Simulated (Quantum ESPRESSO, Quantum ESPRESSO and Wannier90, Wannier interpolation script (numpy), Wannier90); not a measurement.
# honeycomb GaP sheet capped with I on both sides: spin Hall conductivity from Wannier functions

Aim: the intrinsic spin Hall conductivity of honeycomb GaP sheet capped with I on both sides and its change with filling.

Calculated with Quantum ESPRESSO and Wannier90; PBE, plane waves, spinors with spin–orbit coupling; Wannier interpolation.

**1. Set-up**

The cell holds 4 atoms: 1 Ga, 1 P and 2 I. Its edges and angles: a = 4.019 Å, b = 4.019 Å, c = 18.670 Å, α = 90.0°, β = 90.0°, γ = 120.0°. own sheet built from covalent radii, 13 A of vacuum; start for a relaxation. Vacuum lies along c.

 

**2. Coarse relaxation**

The built sheet is only a guess, so atoms and in-plane cell are relaxed first, cheaply: no spin–orbit coupling and a coarse mesh. The height of the cell is held.

Contents of relax.in:

```
&control
  calculation = 'vc-relax', prefix = 'w', outdir = './tmp', pseudo_dir = './pseudo', forc_conv_thr = 2e-03, etot_conv_thr = 1e-5, nstep = 45
/
&system
  ibrav = 0, nat = 4, ntyp = 3
  ecutwfc = 72
  occupations = 'smearing', smearing = 'fd', degauss = 0.003675
/
&electrons
  conv_thr = 1e-09, mixing_beta = 0.4, electron_maxstep = 100
/
&ions
/
&cell
  cell_dofree = '2Dxy', press_conv_thr = 2.0
/
CELL_PARAMETERS angstrom
 4.0192240000 0.0000000000 0.0000000000
 -2.0096120000 3.4807500000 0.0000000000
 0.0000000000 0.0000000000 18.6700000000
ATOMIC_SPECIES
 Ga 1.0 Ga.upf
 P 1.0 P.upf
 I 1.0 I.upf
ATOMIC_POSITIONS crystal
 Ga 0.3333333300 0.6666666700 0.5140599900
 P 0.6666666700 0.3333333300 0.4819228700
 I 0.3333333300 0.6666666700 0.6538564500
 I 0.6666666700 0.3333333300 0.3501606900
K_POINTS automatic
 5 5 1 0 0 0
```

Command:

```console
$ OMP_NUM_THREADS=1 mpirun -n 4 pw.x -nk 4 -in relax.in > relax.out
```

What it wrote:

```text
[excerpt: banner, timings and solver notes left out]
Program PWSCF v.7.5 starts
     bravais-lattice index     =            0
     lattice parameter (alat)  =       7.5952  a.u.
     unit-cell volume          =    1762.6089 (a.u.)^3
     number of atoms/cell      =            4
     number of atomic types    =            3
     number of electrons       =        32.00
     number of Kohn-Sham states=           20
[...]
Called by electrons:
     Called by c_bands:
     Called by *egterg:
     Called by h_psi:
                                        0.00s GPU  (     860 calls)
     General routines
     Parallel routines
=------------------------------------------------------------------------------=
   JOB DONE.
=------------------------------------------------------------------------------=
=------------------------------------------------------------------------------=
   JOB DONE.
=------------------------------------------------------------------------------=
[key lines of the parts left out:]
!    total energy              =    -218.60343407 Ry
the Fermi energy is    -0.2038 ev
convergence has been achieved in  14 iterations
```

Elapsed: 2.9 min, on 4 MPI ranks of Arm Neoverse V1, shared host; 12 min of CPU time.

Over 9 geometries the lattice constant goes from 4.019 to 4.093 Å and the thickness between the outer atoms from 5.67 to 5.71 Å; the total force ends at 0.028 eV/Å.

**3. Relaxation**

A finer mesh and a tighter force limit carry the relaxation on; a new start also renews the basis for the changed cell.

Contents of relax.in:

```
&control
  calculation = 'vc-relax', prefix = 'w', outdir = './tmp', pseudo_dir = './pseudo', forc_conv_thr = 4e-04, etot_conv_thr = 1e-5, nstep = 45
/
&system
  ibrav = 0, nat = 4, ntyp = 3
  ecutwfc = 72
  occupations = 'smearing', smearing = 'fd', degauss = 0.003675
/
&electrons
  conv_thr = 1e-09, mixing_beta = 0.4, electron_maxstep = 100
/
&ions
/
&cell
  cell_dofree = '2Dxy', press_conv_thr = 0.5
/
CELL_PARAMETERS angstrom
 4.0929209480 0.0000000000 0.0000000000
 -2.0464604740 3.5445735167 0.0000000000
 0.0000000000 0.0000000000 18.6700000000
ATOMIC_SPECIES
 Ga 1.0 Ga.upf
 P 1.0 P.upf
 I 1.0 I.upf
ATOMIC_POSITIONS crystal
 Ga 0.3333333333 0.6666666667 0.5183458385
 P 0.6666666667 0.3333333333 0.4800225713
 I 0.3333333333 0.6666666667 0.6536933072
 I 0.6666666667 0.3333333333 0.3479382830
K_POINTS automatic
 6 6 1 0 0 0
```

What it wrote:

```text
[excerpt: banner, timings and solver notes left out]
[banner, memory and clock lines left out]
     bravais-lattice index     =            0
     lattice parameter (alat)  =       7.7345  a.u.
     unit-cell volume          =    1827.8404 (a.u.)^3
     number of atoms/cell      =            4
     number of atomic types    =            3
     number of electrons       =        32.00
     number of Kohn-Sham states=           20
[...]
total   stress  (Ry/bohr**3)                   (kbar)     P=       -0.40
   0.00000142  -0.00000000   0.00000000            0.21       -0.00        0.00
  -0.00000000   0.00000142   0.00000000           -0.00        0.21        0.00
  -0.00000000  -0.00000000  -0.00001108           -0.00       -0.00       -1.63
     XML data file, charge density, pseudopotentials, collected wavefunctions
                                        0.00s GPU  (     805 calls)
                                        0.00s GPU  (     805 calls)
[key lines of the parts left out:]
!    total energy              =    -218.60468126 Ry
the Fermi energy is    -0.2811 ev
convergence has been achieved in  13 iterations
```

Elapsed: 3 min, on 4 MPI ranks.

Over 10 geometries the lattice constant goes from 4.093 to 4.109 Å and the thickness between the outer atoms from 5.71 to 5.70 Å; the total force ends at 0.0061 eV/Å.

**4. SCF on spinors**

A spin Hall current needs spin–orbit coupling here, so the states are spinors from the start. The run fixes the density and the energy scale for the windows of the Wannier step.

Contents of scf.in:

```
&control
  calculation = 'scf', prefix = 'w', outdir = './tmp', pseudo_dir = './pseudo'
/
&system
  ibrav = 0, nat = 4, ntyp = 3
  ecutwfc = 82
  occupations = 'smearing', smearing = 'mv', degauss = 0.009996
  nbnd = 45
  noncolin = .true., lspinorb = .true.
/
&electrons
  conv_thr = 1e-09, mixing_beta = 0.4, mixing_mode = 'plain', electron_maxstep = 100
/
CELL_PARAMETERS angstrom
 4.10924434 0.00000000 0.00000000
 -2.05462217 3.55870999 0.00000000
 0.00000000 0.00000000 18.67000000
ATOMIC_SPECIES
 Ga 1.0 Ga.upf
 P 1.0 P.upf
 I 1.0 I.upf
ATOMIC_POSITIONS crystal
 Ga 0.33333333 0.66666667 0.51817304
 P 0.66666667 0.33333333 0.48019435
 I 0.33333333 0.66666667 0.65351907
 I 0.66666667 0.33333333 0.34811354
K_POINTS automatic
 6 6 1 0 0 0
```

Command:

```console
$ OMP_NUM_THREADS=1 mpirun -n 4 pw.x -nk 4 -in scf.in > scf.out
```

What it wrote:

```text
[excerpt: banner, timings and solver notes left out]
[banner, memory and clock lines left out]
     bravais-lattice index     =            0
     lattice parameter (alat)  =       7.7653  a.u.
     unit-cell volume          =    1842.4490 (a.u.)^3
     number of atoms/cell      =            4
     number of atomic types    =            3
     number of electrons       =        32.00
     number of Kohn-Sham states=           45
     kinetic-energy cutoff     =      82.0000  Ry
     charge density cutoff     =     328.0000  Ry
     scf convergence threshold =      1.0E-09
     mixing beta               =       0.4000
     number of iterations used =            8  plain     mixing
     Exchange-correlation= PBE
                           (   1   4   3   4   0   0   0)
     Non magnetic calculation with spin-orbit
     celldm(1)=   7.765346  celldm(2)=   0.000000  celldm(3)=   0.000000
     celldm(4)=   0.000000  celldm(5)=   0.000000  celldm(6)=   0.000000
     crystal axes: (cart. coord. in units of alat)
               a(1) = (   1.000000   0.000000   0.000000 )
               a(2) = (  -0.500000   0.866025   0.000000 )
               a(3) = (   0.000000   0.000000   4.543414 )
     reciprocal axes: (cart. coord. in units 2 pi/alat)
               b(1) = (  1.000000  0.577350 -0.000000 )
               b(2) = (  0.000000  1.154701  0.000000 )
               b(3) = (  0.000000 -0.000000  0.220099 )
     PseudoPot. # 1 for Ga read from file:
     ./pseudo/Ga.upf
     Pseudo is Norm-conserving + core correction, Zval = 13.0
     Generated using ONCVPSP code by D. R. Hamann
     PseudoPot. # 2 for P  read from file:
     ./pseudo/P.upf
     Pseudo is Norm-conserving + core correction, Zval =  5.0
     Generated using ONCVPSP code by D. R. Hamann
     PseudoPot. # 3 for I  read from file:
     ./pseudo/I.upf
     Pseudo is Norm-conserving + core correction, Zval =  7.0
     Generated using ONCVPSP code by D. R. Hamann
     atomic species   valence    mass     pseudopotential
     Ga               13.00     1.00000     Ga( 1.00)
     P                 5.00     1.00000     P ( 1.00)
     I                 7.00     1.00000     I ( 1.00)
      6 Sym. Ops. (no inversion) found
   Cartesian axes
     site n.     atom                  positions (alat units)
         1        Ga     tau(   1) = (  -0.0000000   0.5773503   2.3542749  )
[... cut ...]
   -15.7345 -15.7206 -15.7043 -15.7008 -15.3041 -15.2822 -15.2496 -15.2430
   -15.2245 -15.2219 -13.6435 -13.6407 -12.2814 -12.2802 -10.6307 -10.6291
    -6.5091  -6.4787  -4.8260  -4.7196  -3.7314  -3.5899  -3.2475  -3.2196
    -2.6702  -2.6634  -2.3571  -2.2677  -1.3865  -1.3767  -0.6976  -0.6925
     0.9107   0.9268   1.3663   1.3663   3.1997   3.2050   4.9759   5.0190
     5.1373   5.1684   5.2243   5.2346   5.5803
          k = 0.0000-0.5774 0.0000 ( 23124 PWs)   bands (ev):
   -15.7279 -15.7279 -15.7031 -15.7031 -15.2945 -15.2945 -15.2473 -15.2473
   -15.2217 -15.2217 -13.5072 -13.5072 -12.1427 -12.1427 -10.3428 -10.3428
    -7.0872  -7.0872  -4.8203  -4.8203  -3.9622  -3.9622  -3.4281  -3.4281
    -2.9788  -2.9788  -2.6085  -2.6085  -1.5417  -1.5417  -0.8284  -0.8284
     0.7772   0.7772   1.4402   1.4402   2.9424   2.9424   4.9472   4.9472
     5.5249   5.5249   5.7072   5.7072   5.8424
          k = 0.1667 0.2887 0.0000 ( 23089 PWs)   bands (ev):
   -15.7360 -15.7188 -15.7090 -15.6952 -15.3081 -15.2775 -15.2493 -15.2416
   -15.2251 -15.2230 -13.7093 -13.7060 -12.3477 -12.3464 -10.7490 -10.7476
    -6.2456  -6.2031  -4.6600  -4.5221  -3.7384  -3.6135  -3.3500  -3.1814
    -2.4376  -2.3689  -2.0905  -2.0297  -1.4491  -1.3528  -0.8766  -0.8175
     1.1786   1.2292   1.8715   1.9032   3.1660   3.2242   3.8198   3.8324
     4.8774   4.9300   4.9990   5.0406   5.5287
          k = 0.1667 0.4811 0.0000 ( 23131 PWs)   bands (ev):
   -15.7336 -15.7219 -15.7141 -15.6902 -15.3112 -15.2787 -15.2490 -15.2452
   -15.2245 -15.2208 -13.5105 -13.5083 -12.1461 -12.1453 -10.3531 -10.3518
    -6.9318  -6.9167  -4.7925  -4.7316  -4.2407  -4.1110  -3.7356  -3.5072
    -2.8871  -2.8039  -2.5702  -2.4321  -1.9002  -1.8520  -1.2980  -1.2546
     1.3338   1.3712   2.0402   2.0602   3.2381   3.2749   4.5016   4.5239
     5.3220   5.3523   5.7744   5.8193   6.2610
          k = 0.3333 0.5774 0.0000 ( 23139 PWs)   bands (ev):
   -15.7323 -15.7265 -15.7159 -15.6835 -15.3178 -15.2742 -15.2492 -15.2469
   -15.2229 -15.2214 -13.4433 -13.4412 -12.0770 -12.0770 -10.1864 -10.1849
    -7.0917  -7.0737  -4.8541  -4.7289  -4.6490  -4.5412  -3.7314  -3.4967
    -2.9987  -2.7971  -2.6974  -2.3177  -2.2789  -2.0087  -1.9804  -1.8573
     1.4378   1.4719   2.7518   2.7829   3.8740   3.9053   4.4070   4.4404
     5.5703   5.6620   5.8907   5.9089   6.4822
     the Fermi energy is    -0.1986 ev
!    total energy              =    -218.61892961 Ry
     estimated scf accuracy    <          4.0E-10 Ry
     smearing contrib. (-TS)   =       0.00045183 Ry
     internal energy E=F+TS    =    -218.61938144 Ry
     The total energy is F=E-TS. E is the sum of the following terms:
     one-electron contribution =    -683.67957018 Ry
     hartree contribution      =     353.65103659 Ry
     xc contribution           =     -61.78802699 Ry
     ewald contribution        =     173.19717913 Ry
     convergence has been achieved in  11 iterations
     XML data file, charge density, pseudopotentials, collected wavefunctions
                                        0.00s GPU  (     132 calls)
                                        0.00s GPU  (     132 calls)
```

It took 2.1 min on 4 MPI ranks; 8.3 min of CPU time.

Read from the output:

- Fermi energy: -0.1986 eV

The run, held to time reversal, converged; its Fermi energy lies at -0.20 eV on this program's zero.

**5. Reference path**

A path that lies mostly off the mesh serves as the test of the interpolation.

Contents of bands.in:

```
&control
  calculation = 'bands', prefix = 'w', outdir = './tmp', pseudo_dir = './pseudo', verbosity = 'low'
/
&system
  ibrav = 0, nat = 4, ntyp = 3
  ecutwfc = 82
  occupations = 'smearing', smearing = 'mv', degauss = 0.009996
  nbnd = 45
  noncolin = .true., lspinorb = .true.
/
&electrons
  conv_thr = 1e-09, mixing_beta = 0.4, mixing_mode = 'plain', electron_maxstep = 100, diago_full_acc = .true.
/
CELL_PARAMETERS angstrom
 4.10924434 0.00000000 0.00000000
 -2.05462217 3.55870999 0.00000000
 0.00000000 0.00000000 18.67000000
ATOMIC_SPECIES
 Ga 1.0 Ga.upf
 P 1.0 P.upf
 I 1.0 I.upf
ATOMIC_POSITIONS crystal
 Ga 0.33333333 0.66666667 0.51817304
 P 0.66666667 0.33333333 0.48019435
 I 0.33333333 0.66666667 0.65351907
 I 0.66666667 0.33333333 0.34811354
K_POINTS crystal_b
4
 0.00000000 0.00000000 0.00000000 10
 0.50000000 0.00000000 0.00000000 10
 0.33333333 0.33333333 0.00000000 10
 0.00000000 0.00000000 0.00000000 10
```

Command:

```console
$ OMP_NUM_THREADS=1 mpirun -n 4 pw.x -nk 4 -in bands.in > bands.out
```

What it wrote:

```text
[excerpt: banner, timings and solver notes left out]
[banner, memory and clock lines left out]
     bravais-lattice index     =            0
     lattice parameter (alat)  =       7.7653  a.u.
     unit-cell volume          =    1842.4490 (a.u.)^3
     number of atoms/cell      =            4
     number of atomic types    =            3
     number of electrons       =        32.00
     number of Kohn-Sham states=           45
     kinetic-energy cutoff     =      82.0000  Ry
     charge density cutoff     =     328.0000  Ry
     Exchange-correlation= PBE
[...]
k = 0.0000 0.0000 0.0000 ( 23129 PWs)   bands (ev):
   -15.7285 -15.7285 -15.7005 -15.7005 -15.2901 -15.2901 -15.2443 -15.2443
   -15.2198 -15.2198 -14.0130 -14.0130 -12.6456 -12.6456 -11.1993 -11.1993
    -5.9289  -5.9289  -3.4805  -3.4805  -2.6150  -2.6150  -2.3971  -2.3971
    -1.2925  -1.2925  -0.6725  -0.6725  -0.5697  -0.5697  -0.2247  -0.2247
    -0.0034  -0.0034   0.8926   0.8926   3.2300   3.2300   3.3588   3.3588
     3.6625   3.6625   4.1118   4.1118   4.8383
     XML data file, pseudopotentials, collected wavefunctions
                                        0.00s GPU  (     744 calls)
                                        0.00s GPU  (     744 calls)
```

It took 8.2 min on 4 MPI ranks; 33 min of CPU time.

**6. States on the Wannier mesh**

This interface needs every point of a uniform mesh, without symmetry, and many empty states for the outer window.

Contents of nscf.in:

```
&control
  calculation = 'nscf', prefix = 'w', outdir = './tmp', pseudo_dir = './pseudo', verbosity = 'low'
/
&system
  ibrav = 0, nat = 4, ntyp = 3
  ecutwfc = 82
  occupations = 'smearing', smearing = 'mv', degauss = 0.009996
  nbnd = 117
  noncolin = .true., lspinorb = .true.
  nosym = .true., noinv = .true.
/
&electrons
  conv_thr = 1e-09, mixing_beta = 0.4, mixing_mode = 'plain', electron_maxstep = 100, diago_full_acc = .true.
/
CELL_PARAMETERS angstrom
 4.10924434 0.00000000 0.00000000
 -2.05462217 3.55870999 0.00000000
 0.00000000 0.00000000 18.67000000
ATOMIC_SPECIES
 Ga 1.0 Ga.upf
 P 1.0 P.upf
 I 1.0 I.upf
ATOMIC_POSITIONS crystal
 Ga 0.33333333 0.66666667 0.51817304
 P 0.66666667 0.33333333 0.48019435
 I 0.33333333 0.66666667 0.65351907
 I 0.66666667 0.33333333 0.34811354
K_POINTS crystal
16
 0.0000000000 0.0000000000 0.0000000000 0.06250000
 0.0000000000 0.2500000000 0.0000000000 0.06250000
 0.0000000000 0.5000000000 0.0000000000 0.06250000
 ... (the rest of the uniform mesh)
```

Command:

```console
$ OMP_NUM_THREADS=1 mpirun -n 4 pw.x -nk 4 -in nscf.in > nscf.out
```

What it wrote:

```text
[excerpt: banner, timings and solver notes left out]
[banner, memory and clock lines left out]
     bravais-lattice index     =            0
     lattice parameter (alat)  =       7.7653  a.u.
     unit-cell volume          =    1842.4490 (a.u.)^3
     number of atoms/cell      =            4
     number of atomic types    =            3
     number of electrons       =        32.00
     number of Kohn-Sham states=          117
     kinetic-energy cutoff     =      82.0000  Ry
     charge density cutoff     =     328.0000  Ry
[...]
11.6267  11.6519  11.9176  11.9428  12.7199  12.7311  13.0752  13.0816
    13.4901  13.5163  13.7576  13.8095  14.0864  14.1132  14.1668  14.1846
    14.4628  14.4794  14.6472  14.6528  14.6736  14.6800  15.2632  15.2743
    15.4245  15.4345  15.4906  15.5035  15.8132  15.8174  15.9457  15.9533
    16.2241  16.2554  16.6529  16.6813  16.9259
     the Fermi energy is    -0.1169 ev
     (compare with:    -0.1986 eV, computed in scf)
     XML data file, pseudopotentials, collected wavefunctions
                                        0.00s GPU  (     384 calls)
                                        0.00s GPU  (     384 calls)
```

Run time: 14 min. Hardware: 4 MPI ranks.

**7. Overlaps, projections and spin matrices**

Overlaps between neighbouring points give spreads and the position operator; the spin matrices serve the spin current.

Contents of pw2wan.in:

```
&inputpp
  outdir = './tmp', prefix = 'w', seedname = 'w'
  write_mmn = .true., write_amn = .true., write_spn = .true., spn_formatted = .true.
/
```

Command:

```console
$ OMP_NUM_THREADS=1 mpirun -n 4 pw2wannier90.x -in pw2wan.in > pw2wannier90.out
```

What it wrote:

```text
[excerpt: banner, timings and solver notes left out]
[banner, memory and clock lines left out]
     Reading nscf_save data
     ./tmp/w.save/
     IMPORTANT: XC functional enforced from input :
     Exchange-correlation= PBE
                           (   1   4   3   4   0   0   0)
     Any further DFT definition will be discarded
     Please, verify this is what you really want
     Reading collected, re-writing distributed wavefunctions
      Spin CASE ( non-collinear )
  Wannier mode is: standalone
  -----------------
  *** Reading nnkp
  -----------------
[...]
-0.000005    0.577353    2.354261  1  1  1    1.000000
[... cut ...]
  *** Compute  A projections
  Number of local k points =       16
  AMN calculated
  ---------------
  *** Compute  M
  ---------------
  Number of local k points =       16
  MMN calculated
  ------------------
  *** Compute  Spin
  ------------------
  Number of local k points =       16
  SPIN calculated
  *** Orbital terms are not computed
  *** SHC terms are not computed
  ----------------
  *** Write bands
  ----------------
  *** Plot info is not printed
  *** Parity info is not printed
  ------------
  *** Stop pp
  ------------
     Internal routines:
     Internal routines:
```

It took 81 s on 4 MPI ranks; 5.4 min of CPU time.

(Part 1 of 3 ends here.)

[Logs and program files are shortened in this print: banners, set-up blocks, solver, clock and traceback lines can be left out without a mark of their own.]

[Logs are printed without paths, hosts, clocks, repeated set-up lines and the standing remarks that a program may print on its own settings, such as how far it seeks lower states.]

[Hosts, paths, dates, database ids (printed as entryN), source tags and the programs' standing remarks are cut or masked in the printed files.]

[Where a cell is said to come from a database of computed structures, the database is the Materials Project.]

[Lattice constants of own cells that a recipe calls measured were typed without a cited source.]
